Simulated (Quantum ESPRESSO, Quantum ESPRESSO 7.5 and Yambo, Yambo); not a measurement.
# PtS2 (1T monolayer): G0W0 with and without spin-orbit coupling

Is the spin-orbit change of the gap of PtS2 (1T monolayer) the same in DFT and in GW?

Program: Quantum ESPRESSO 7.5 and Yambo 5.3.0. Level of theory: PBE and many-body steps on it, plane waves. Results are calculated unless marked as measured.

## 1. The starting structure

The cell holds 3 atoms: 1 Pt and 2 S. Its edges and angles: a = 3.574 Å, b = 3.574 Å, c = 15.000 Å, α = 90.0°, β = 90.0°, γ = 120.0°. Vacuum lies along c.

The structure was relaxed with PBE. The runs that relaxed it are not among those shown. Spin-orbit coupling is left out unless a step names it.

## 2. Empty states on the mesh, 6×6×1 mesh, 146 bands

This step: Quantum ESPRESSO 7.5; DFT, PBE, plane waves, norm-conserving pseudopotentials.

The sums over transitions need many empty states on a uniform mesh; this step solves for them.

Contents of pw.in:

```
&control
  calculation = 'nscf'
  prefix = 'x'
  outdir = 'o'
  pseudo_dir = 'pseudo'
/
&system
  ibrav = 0
  nat = 3
  ntyp = 2
  ecutwfc = 76.0
  nbnd = 146
  force_symmorphic = .true.
/
&electrons
  conv_thr = 1e-9
  electron_maxstep = 80
  diago_full_acc = .true.
  diago_thr_init = 5e-6
/
ATOMIC_SPECIES
  Pt 195.08 Pt.upf
  S 32.06 S.upf
CELL_PARAMETERS angstrom
  3.5735303220 0.0000000000 0.0000000000
  -1.7867651610 3.0947680400 0.0000000000
  0.0000000000 0.0000000000 15.0000000000
ATOMIC_POSITIONS crystal
  Pt 0.0000000000 0.0000000000 0.5000000000
  S 0.3333333333 0.6666666667 0.5818569338
  S 0.6666666667 0.3333333333 0.4181430662
K_POINTS automatic
  6 6 1 0 0 0
```

Launch:

```
OMP_NUM_THREADS=1 mpirun -n 4 pw.x -nk 4 -in pw.in > pw.out
```

What it wrote:

```text
Program PWSCF v.7.5 starts

     This program is part of the open-source Quantum ESPRESSO suite
     for quantum simulation of materials; please cite
         "P. Giannozzi et al., J. Phys.:Condens. Matter 21 395502 (2009);
         "P. Giannozzi et al., J. Phys.:Condens. Matter 29 465901 (2017);
         "P. Giannozzi et al., J. Chem. Phys. 152 154105 (2020);
     in publications or presentations arising from this work. More details at

     Atomic positions and unit cell read from directory:
     o/x.save/

     Message from routine setup:
[...]
k = 0.0000 0.3849 0.0000 ( 12540 PWs)   bands (ev):

[...]
29.2747  29.2888  29.5043  29.5061  30.0552  30.8745  31.0773  31.2221
     [... 7 further rows ...]
    46.7298  47.1810  47.5136  47.5199  47.7588  48.3686  48.6829  48.6991
    49.3691  49.4029

          k = 0.0000-0.5774 0.0000 ( 12518 PWs)   bands (ev):

     [... further k-points ...]

     highest occupied, lowest unoccupied level (ev):    -0.8916    1.1476

     XML data file, pseudopotentials, collected wavefunctions

=------------------------------------------------------------------------------=
   JOB DONE.
=------------------------------------------------------------------------------=
```

Run time: 43 s. Hardware: 4 MPI ranks of Arm Neoverse V1, shared host; peak memory 0.92 GiB.

This step gave:

```
gap                                                           : 2.039 eV
k of the valence top                                          : 0.1667, 0.1667, 0
k of the conduction bottom                                    : 0, 0.1667, 0
least direct gap                                              : 2.065 eV
k points computed                                             : 7
lowest point of the top converged band, above the valence top : 48.53 eV
```

On this mesh the gap is 2.039 eV.

The density comes from a self-consistent run that is not shown.

## 3. Conversion and set-up

This step: Yambo 5.3.0; conversion and set-up on PBE, plane waves, norm-conserving pseudopotentials.

The states are converted to the many-body program's format and the q mesh is built.

Launch:

```
(cd o/x.save; p2y > p2y.log; mv SAVE ../..); yambo > setup.log
```

What it wrote:

```text
 Yambo, version 5.3.0

 [02] CORE Variables Setup
 =========================

  [02.01] Unit cells
  ==================

  Cell kind             :  HCP
  Atoms in the cell     :  Pt  S
  number of Pt atoms    :  1
  number of S  atoms    :  2

  List of atomic masses
  Mass of Pt    :  195.0800
  Mass of S     :  32.06000

  List of atomic coordinates    : [cc]
  Pt1       :   0.00000   0.00000  14.17295  order 1
  S1       : -0.33765E-09   3.8988       16.493      order 2
  S2       :   3.37650   1.94942  11.85264  order 3

[...]
BZ  Q-points                                      :   36

 K/Q-points units:
 rlu = crystal or reduced units; cc = cartesian coordinates; iku = interal k-units

 Q [1]          [rlu]:  0.000000  0.000000  0.000000
 Q [2]          [rlu]:  0.89679E-17  0.16667       0.0000
 Q [3]          [rlu]:  0.17936E-16  0.33333       0.0000
 Q [4]          [rlu]: -0.26904E-16 -0.50000       0.0000
 Q [5]          [rlu]:  0.166667  0.166667  0.000000
 Q [6]          [rlu]:  0.166667  0.333333  0.000000
 Q [7]          [rlu]:  0.333333  0.333333  0.000000

  [03.01] X indexes
  =================

   [03.01.01] Sigma indexes
   ========================

 [06] Game Over & Game summary
```

## 4. Scalar-relativistic

G0W0 replaces the xc potential by the self-energy, built once from these orbitals. Only a window of levels is corrected, while the sums run over the empty bands that the input names.

This step: G0W0 on PBE, plane waves, norm-conserving pseudopotentials.

Contents of gw1.in:

```
HF_and_locXC
gw0
dyson
ppa
em1d
rim_cut
rim_w
RandQpts= 3000000
RandGvec= 100 RL
CUTGeo= "slab z"
RandGvecW= 9 RL
EXXRLvcs= 76 Ry
VXCRLvcs= 304 Ry
Chimod= "HARTREE"
% BndsRnXp
 1 | 146 |
%
NGsBlkXp= 10.5 Ry
% LongDrXp
 1 | 1 | 0 |
%
% GbndRnge
 1 | 146 |
%
DysSolver= "n"
ExtendOut
PPAPntXp= 27.21138 eV
% QPkrange
 5 | 5 | 14 | 17 |
 2 | 2 | 14 | 17 |
 1 | 1 | 14 | 17 |
%
```

Launch:

```
OMP_NUM_THREADS=1 mpirun -n 4 yambo -F gw1.in -J gw1 -C gw1 > gw1.log
```

What it wrote:

```text
 Yambo, version 5.3.0

 [02] CORE Variables Setup
 =========================

  [... cell, symmetries and grids as in the set-up ...]

  [02.05] Energies & Occupations
  ==============================

  [X] === General ===
  [X] Electronic Temperature                        :  0.000000  0.000000 [eV K]
  [X] Bosonic    Temperature                        :  0.000000  0.000000 [eV K]
  [X] Finite Temperature mode                       : no
  [X] El. density                                   :  0.18084E+24 [cm-3]
  [X] Fermi Level                                   : -0.891555 [eV]

  [X] === Gaps and Widths ===
  [X] Conduction Band Min                           :  2.039191 [eV]
  [X] Valence Band Max                              :  0.000000 [eV]
  [X] Filled Bands                                  :  15
  [X] Empty Bands                                   :   16  146
  [X] Direct Gap                                    :  2.064824 [eV]
  [X] Direct Gap localized at k                     :  2
  [X] Indirect Gap                                  :  2.039191 [eV]
  [X] Indirect Gap between kpts                     :   5   2
  [X] Last valence band width                       :  1.366429 [eV]
  [X] 1st conduction band width                     :  1.156562 [eV]

 [03] Transferred momenta grid and indexing
 ==========================================

 IBZ Q-points                                      :   7
 BZ  Q-points                                      :   36

 K/Q-points units:
 rlu = crystal or reduced units; cc = cartesian coordinates; iku = interal k-units

 Q [1]          [rlu]:  0.000000  0.000000  0.000000
 Q [2]          [rlu]:  0.89679E-17  0.16667       0.0000
 Q [3]          [rlu]:  0.17936E-16  0.33333       0.0000
 Q [4]          [rlu]: -0.26904E-16 -0.50000       0.0000
 Q [5]          [rlu]:  0.166667  0.166667  0.000000
 Q [6]          [rlu]:  0.166667  0.333333  0.000000
 Q [7]          [rlu]:  0.333333  0.333333  0.000000

 [04] Coloumb potential Random Integration (RIM)
 ===============================================

 Performing RIM of v_slab

  [04.01] RIM initialization
  ==========================

  * Diagonal components only detected *

  8 x (sBL volume)        :  0.049240 [a.u.]
  sBZ random points       :  3000000
  Points outside the sBZ  :  24001124
  RL volume               :  0.221578 [a.u.]
  Integrated volume       :  0.221567 [a.u.]

  [04.02] RIM integrals
  =====================

  Gamma point sphere radius             :  0.042044 [a.u.]
  Points outside the sphere             :  2398760
  [Int_sBZ(q=0) 1/q^2]*(Vol_sBZ)^(-1/3) =:  7.537040
                                 should be <:  7.795600

  Summary of Coulomb integrals for non-metallic bands |Q|[au] RIM/Bare

  Q [1] 0.100000E-4 0.966833 * Q [2] 0.179061 1.019960
  Q [5] 0.310143 1.030508 * Q [3] 0.358123 1.026927
  Q [6] 0.473752 1.018421 * Q [4] 0.537184 1.015215
  Q [7] 0.620286 1.011349
  Non-periodic chartesian directions : none
  Optical renormalization            :  28.34589 [au]
  Polarizability dimension           : length

 [05] Coloumb potential CutOffslab
 =================================

 Cut directionsZ
 Slab Cutoff:Z
 Symmetry test passed : yes

 [06] Dipoles
 ============

  [06.01] Setup: observables and procedures
  =========================================

  [WARNING] [x,Vnl] slows the Dipoles computation. To neglect it rename the ns.kb_pp file

 [07] Dynamic Dielectric Matrix (PPA)
 ====================================

 [WR./gw1//ndb.pp]---------------------------------------------------------------
  Brillouin Zone Q/K grids (IBZ/BZ)                :    7   36    7   36
  RL vectors                                       :  15319 [WF]
  Coulomb cutoff potential                         : slab z
  Electronic Temperature                           :  0.000000 [K]
  Bosonic    Temperature                           :  0.000000 [K]
  PPA    diel. fun.  energies                      : Perdew, Burke & Ernzerhof(X)+Perdew, Burke & Ernzerhof(C)
[...]
Field direction                                  :  0.707107E-5  0.707107E-5   0.00000
  BZ energy Double Grid                            : no
  BZ energy DbGd points                            : 0
  BZ Q point size factor                           : -1.000000
  X Optical Averaged directions                    : none

 [08] Local Exchange-Correlation + Non-Local Fock
 ================================================

 [VXC] Plane waves :  100255
 [EXS] Plane waves :  12631

 QP @ state[ 1 ] K range:  1  2
 QP @ state[ 1 ] b range:  14  17
 QP @ state[ 2 ] K range:   5   5
 QP @ state[ 2 ] b range:  14  17

 [xc] Functional : Perdew, Burke & Ernzerhof(X)+Perdew, Burke & Ernzerhof(C)
 [xc] LIBXC used to calculate xc functional
  PP Number of Atomic Species                      :  2
  NLCC RL compoments                               :  100255
  PP Number of Atomic Species                      :  2
  NLCC RL compoments                               :  100255

 [xc] E_xc :  -16.11413 [Ha]
      E_xc :  -32.22826 [Ry]

  Local XC kind (lXC) : Perdew, Burke & Ernzerhof(X)+Perdew, Burke & Ernzerhof(C)
  Non-Local XC kind (nlXC) : Hartree-Fock

  Corrections @ K [1] :  [eV]
 <14|nlXC|14> = -15.91029  0.59290E-17 <14|lXC|14> = -13.81681 -0.18882E-15
 <15|nlXC|15> = -15.91028 -0.23864E-18 <15|lXC|15> = -13.81681  0.000000
 <16|nlXC|16> = -13.04569  0.61457E-18 <16|lXC|16> = -16.89906  0.18882E-15
 <17|nlXC|17> = -13.04571  0.17969E-17 <17|lXC|17> = -16.89906 -0.75527E-15

  Corrections @ K [2] :  [eV]
 <14|nlXC|14> = -17.52371 -0.53750E-17 <14|lXC|14> = -15.09466 -0.18882E-15
 <15|nlXC|15> = -19.68487 -0.47673E-17 <15|lXC|15> = -16.66487 -0.47204E-15
[...]
Corrections @ K [5] :  [eV]
[...]
<15|nlXC|15> = -17.62203 -0.10292E-16 <15|lXC|15> = -15.01166  0.56645E-15
 <16|nlXC|16> = -12.08892 -0.15259E-17 <16|lXC|16> = -15.64451 -0.94408E-16
 <17|nlXC|17> = -12.79463 -0.19892E-17 <17|lXC|17> = -16.45291 -0.59005E-17

 [09] Dyson equation: Newton solver
 ==================================

  [09.01] RIM-W interpolation
  ===========================

  [WARNING] RIM-W works only for 2D semiconductors with slab cutoff
  Found compatible q grid: 2D
  q_min[ 1 ]:  0.16667      0.24765E-11   0.0000     [rlu]
   0.166667  0.083333  0.000000 [iku]
  q_min[ 2 ]:  0.20260E-16  0.16667       0.0000     [rlu]
   0.20260E-16  0.16667       0.0000     [iku]
  G-vectors :   9
  G-vectors loaded:   63
  Number of interpolated frequencies:  2

  Evaluating coefficients q = 0
  Evaluating coefficients q = 0

  [09.02] RIM-W integrals
  =======================

  8 x (sBL volume)        :  0.049240 [a.u.]
  sBZ random points       :  3000000
  Points outside the sBZ  :  24001124
  RL volume               :  0.221578 [a.u.]
  Integrated volume       :  0.221567 [a.u.]

  [09.03] RIM integrals
  =====================

  Comparison between head Wc = W - v averages: < Wc > [au] RIM-W/RIM

   < -Wc [Q = 1] > 0.357398E-1 0.440761E-4 * < -Wc [Q = 2] > 0.005438 0.005247
   < -Wc [Q = 3] > 0.974148E-3 0.954253E-3 * < -Wc [Q = 4] > 0.326348E-3 0.322788E-3
   < -Wc [Q = 5] > 0.001428 0.001394 * < -Wc [Q = 6] > 0.460063E-3 0.454378E-3
   < -Wc [Q = 7] > 0.213030E-3 0.210728E-3

  Comparison between head Wc = W - v averages: < Wc > [au] RIM-W/RIM

   < -Wc [G = 1,G`=0] > 0.357398E-1 0.440761E-4 * < -Wc [G = 2,G`=0] >-0.002271 0.000000
   < -Wc [G = 3,G`=0] >-0.002271 0.000000 * < -Wc [G = 4,G`=0] > 0.489771E-4  0.00000
   < -Wc [G = 5,G`=0] > 0.489343E-4  0.00000 * < -Wc [G = 6,G`=0] > 0.117331E-3  0.00000
   < -Wc [G = 7,G`=0] > 0.117370E-3  0.00000 * < -Wc [G = 8,G`=0] >-0.308900E-4  0.00000
   < -Wc [G = 9,G`=0] >-0.308910E-4  0.00000

 [10] G0W0 (W PPA)
 =================

 [  GW  ] Bands range     :    1  146
 [GW/PPA] G damping       :  0.100000 [eV]

 QP @ state[ 1 ] K range:  1  2
 QP @ state[ 1 ] b range:  14  17
 QP @ state[ 2 ] K range:   5   5
 QP @ state[ 2 ] b range:  14  17

  Sc/G bands                                       :    1  146
  Sc/G damping                                     :  0.100000 ev
  Sc bands terminator                              : no
  Sx RL components                                 :  12631

  QP @ state[ 1 ] K range                          :  1  2
  QP @ state[ 1 ] b range                          :  14  17
  QP @ state[ 2 ] K range                          :   5   5
  QP @ state[ 2 ] b range                          :  14  17
  GF energies kind                                 : Perdew, Burke & Ernzerhof(X)+Perdew, Burke & Ernzerhof(C)
  GF WF`s kind                                     : Perdew, Burke & Ernzerhof(X)+Perdew, Burke & Ernzerhof(C)
  Xs energies kind                                 : Perdew, Burke & Ernzerhof(X)+Perdew, Burke & Ernzerhof(C)
  Xs WF`s kind                                     : Perdew, Burke & Ernzerhof(X)+Perdew, Burke & Ernzerhof(C)

 [14] Game Over & Game summary
```

This step gave:

```yaml
g0w0_gap_on_the_points_computed: 3.268 eV
starting_gap_on_the_mesh: 2.039 eV
k_of_the_valence_top: 0, 0.1667, 0
k_of_the_conduction_bottom: 0, 0.1667, 0
least_direct_g0w0_gap_on_the_computed_points: 3.268 eV
z_at_the_valence_top: 0.7472
z_at_the_conduction_bottom: 0.7536
```

The gap on the mesh goes from 2.04 eV to 3.27 eV, a correction of +1.23 eV.

## 5. Empty states on the mesh, 6×6×1 mesh, 292 bands

This step: Quantum ESPRESSO 7.5; DFT, PBE with spin-orbit coupling, plane waves, norm-conserving pseudopotentials.

pw.in, as its differences from that of step 2:

```diff
@@ -11,4 +11,6 @@
   ecutwfc = 76.0
-  nbnd = 146
+  nbnd = 292
   force_symmorphic = .true.
+  noncolin = .true.
+  lspinorb = .true.
 /
```

Launch:

```
OMP_NUM_THREADS=1 mpirun -n 4 pw.x -nk 4 -in pw.in > pw.out
```

What it wrote:

```text
[banner, memory and clock lines left out]
Program PWSCF v.7.5 starts

     Atomic positions and unit cell read from directory:
     o/x.save/

     Message from routine setup:
     using ibrav=0 with symmetry is DISCOURAGED, use correct ibrav instead

     G-vector sticks info

     bravais-lattice index     =            0
     lattice parameter (alat)  =       6.7530  a.u.
     unit-cell volume          =    1119.4725 (a.u.)^3
     number of atoms/cell      =            3
     number of atomic types    =            2
     number of electrons       =        30.00
[...]
[... 25 further rows ...]
[...]
50.1562  50.1562  50.2798  50.2801

          k = 0.0000 0.3849 0.0000 ( 12540 PWs)   bands (ev):

[...]
15.2105  15.2105  16.5043  16.5043  16.7543  16.7543  17.1767  17.1767
     [... 25 further rows ...]
    47.7637  47.7637  48.3677  48.3677  48.6708  48.6708  48.7072  48.7072
    49.3497  49.3498  49.4087  49.4087

          k = 0.0000-0.5774 0.0000 ( 12518 PWs)   bands (ev):

     [... further k-points ...]

     highest occupied, lowest unoccupied level (ev):    -0.8190    1.1683

     XML data file, pseudopotentials, collected wavefunctions
```

The job ended after 4.6 min (4 MPI ranks; peak memory 2.8 GiB).

Numbers from this step:

```
gap                                                           : 1.987 eV
k of the valence top                                          : 0.1667, 0.1667, 0
k of the conduction bottom                                    : 0, 0.1667, 0
least direct gap                                              : 2.002 eV
k points computed                                             : 7
lowest point of the top converged band, above the valence top : 48.45 eV
```

On this mesh the gap is 1.987 eV.

The density comes from a self-consistent run that is not shown, made with spin-orbit coupling and fully relativistic files.

(Part 1 of 2 ends here.)

[Paths, hosts, dates, memory and timing lines, banners, echoed tables and standing remarks are left out of the program output.]

[Logs are printed without paths, hosts, clocks, repeated set-up lines and the standing remarks that a program may print on its own settings, such as how far it seeks lower states.]

[Runs of the session that timed out or met a known fault of the program may be left out.]

[Hosts, paths, dates, database ids (printed as entryN), source tags and the programs' standing remarks are cut or masked in the printed files.]
